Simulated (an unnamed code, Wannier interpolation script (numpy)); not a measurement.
# 1T TiI2 monolayer: intrinsic Hall effects, part 2 of 2

How large a transverse current does the Berry curvature of 1T TiI2 monolayer drive, and how does it follow the filling?

unnamed code; PBE, plane waves, spinors with spin–orbit coupling; Wannier interpolation.

So far. Step 7 (Sums over the zone): On the meshes from coarse to fine the spin Hall component z:xy at 100 K reads -0.518, -0.523 and -0.523 (hbar/e) e²/h. The last step changes it by under 1 %, so at the Fermi energy the sum has settled for this model.

## 7. Sums over the zone (continued)

Bands and moments of 0 K. Anomalous Nernst conductivity, xy against T:

```
T (K)  anomalous Nernst conductivity, xy (nA/K)
   50                                    -0.623
  100                                     -1.03
  150                                     -1.23
  200                                     -1.29
  300                                     -1.22
  400                                     -1.06
  500                                    -0.897
```

T = 100 K, mesh [148, 148, 1]. The spin Hall conductivity, z:xy by shift of the Fermi energy, zero at the neutral filling:

shift of the Fermi energy (eV), spin Hall conductivity, z:xy ((hbar/e) e²/h) and a bar from the least value:
```
    -1.50      0.010 #######################
    -1.40      0.010 #######################
    -1.35      0.010 #######################
    -1.25      0.010 #######################
    -1.20      0.010 #######################
    -1.10      0.010 #######################
    -1.00      0.010 #######################
    -0.95      0.008 #######################
    -0.85      0.005 ######################
    -0.75      0.002 ######################
    -0.70      0.000 ######################
    -0.60      0.007 ######################
    -0.55      0.185 ##############################
    -0.45     -0.087 ##################
    -0.35     -0.126 #################
    -0.30     -0.094 ##################
    -0.20      0.024 #######################
    -0.10      0.001 ######################
    -0.05     -0.158 ###############
     0.00     -0.523 
     0.05     -0.437 ####
     0.10     -0.180 ###############
     0.20      0.003 ######################
     0.30      0.003 ######################
     0.35      0.003 ######################
     0.45      0.003 ######################
     0.55      0.002 ######################
     0.60      0.001 ######################
     0.70      0.000 ######################
     0.75      0.000 ######################
     0.85     -0.001 ######################
     0.95      0.003 ######################
     1.00      0.019 #######################
     1.10      0.091 ##########################
     1.20     -0.025 #####################
     1.25      0.054 ########################
     1.35     -0.347 #######
     1.40     -0.215 #############
     1.50     -0.092 ##################
```

Sign(Ω) log10(1 + |Ω|/Å²), Ω along z of the filled states over k along [1.0, 0.0, 0.0] and k along [0.0, 1.0, 0.0].

Ten even steps from '0' (-1.74) to '9' (0.34), each cell a mean:
```
888766666656788888755565547888
888877777776788888875345427888
788877777777777888777014301577
567788877778888777654226871234
667789988888899987766555574555
677788999888899998777766420456
677778898888888998877776524446
677777888888888888887777657765
767777888888888888888877767877
887778888888777788888888778888
888788998888777778888999878888
888878899888877777888899987888
888877888888887777888888887788
788856778888888888888888877766
568745677778888888888888777765
542324667777888888888888777776
654003566777888888888998877776
655475455667788888888899877766
543288622456778888777888877766
776014410677888887777777778887
887734553478888887777777678888
888755666557888888666666558888
```
Columns: k along [1.0, 0.0, 0.0] from -0.5 to 0.5; rows upwards: k along [0.0, 1.0, 0.0] from -0.5 to 0.5.

## 8. A second gauge

The Hall conductivity doesn't hang on the choice of functions if both span the same states, so a second set is a check.

berry.in

```
seed = w
model = tb_file
fermi_energy = 0.77582
temperature = 100
threads = 4
electrons = 18
moments = 0.000 0.000 1.407  0.000 0.000 0.003  0.000 0.000 0.003
meshes = 48 48 1  100 100 1
all_quantities = false
reduce_mesh = true
bands_file = bands.tsv
path = 0 0 0  0.5 0 -0  0.33333333 0.33333333 0  0 0 0
check_window = 1.5
```

On the command line:

```console
> python berry.py berry.in
```

It took 1.2 s on 4 threads of Arm Neoverse V2, shared host; peak memory 0.09 GiB; 3 s of CPU time.

This step gave:

```yaml
miss_along_the_path_near_the_fermi_energy_r_m_s: 0.01290 eV
total_spread: 48.15 Å²
```

On the same mesh the Hall value goes from 1.16 to 1.14 e²/h, a change of 0.96 %, so on this mesh it hardly hangs on this choice. The Nernst value goes from -0.98 to -1.2 nA/K.

## 9. By hand

The log gives 272.2 S/cm for a cell 16.45 Å high. A sheet's conductance is that value times the height: 272.2 S/cm × 16.45×10⁻⁸ cm = 4.479×10⁻⁵ S. One quantum is e²/h = 3.874×10⁻⁵ S, so the sheet carries 1.156 e²/h, whatever the vacuum.

## 10. What came out

```
state                                                     : ferromagnetic
anomalous Hall conductivity at 100 K, σ_xy                : 1.156 e²/h
anomalous Nernst conductivity at 100 K, α_xy              : -1.03 nA/K
spin Hall conductivity z:xy (spin:current,field) at 100 K : -0.523 (hbar/e) e²/h
Wannier functions                                         : 28, miss along the path 13 meV r.m.s. near the Fermi energy
```

In words: At 100 K the intrinsic Hall conductivity of the sheet is 1.16 e²/h. The spin Hall conductivity z:xy is -0.523 (hbar/e) e²/h. Two sets of Wannier functions give Hall values 0.96 % apart on the same mesh. A shift of the Fermi energy by ±0.1 eV moves the largest component between 0 and 1.16 e²/h, so doping, disorder or another functional can change it much. Leaving out the off-diagonal position elements (the tight-binding limit) moves the Hall vector by 0.17 %. The curvature is concentrated in small spots (up to 338 Å² on the map), which is why the sums need dense meshes. In the results only the spin Hall component with the spin along the moments is given; where spin–orbit splittings are small, it also hangs on the damping of close pairs (0.02 eV here). Only the intrinsic part is computed; wherever there are carriers, scattering adds side-jump and skew parts of either sign. The typed magnetic state was kept; it was not shown to be the lowest, and a real sample may order otherwise. Without a Hubbard U, semilocal functionals describe the d shells of such compounds poorly.

[Logs and program files are shortened in this print: banners, set-up blocks, solver, clock and traceback lines can be left out without a mark of their own.]

[Logs are printed without paths, hosts, clocks, repeated set-up lines and the standing remarks that a program may print on its own settings, such as how far it seeks lower states.]

[Hosts, paths, dates, database ids (printed as entryN), source tags and the programs' standing remarks are cut or masked in the printed files.]

[Where a cell is said to come from a database of computed structures, the database is the Materials Project.]

[Lattice constants of own cells that a recipe calls measured were typed without a cited source.]
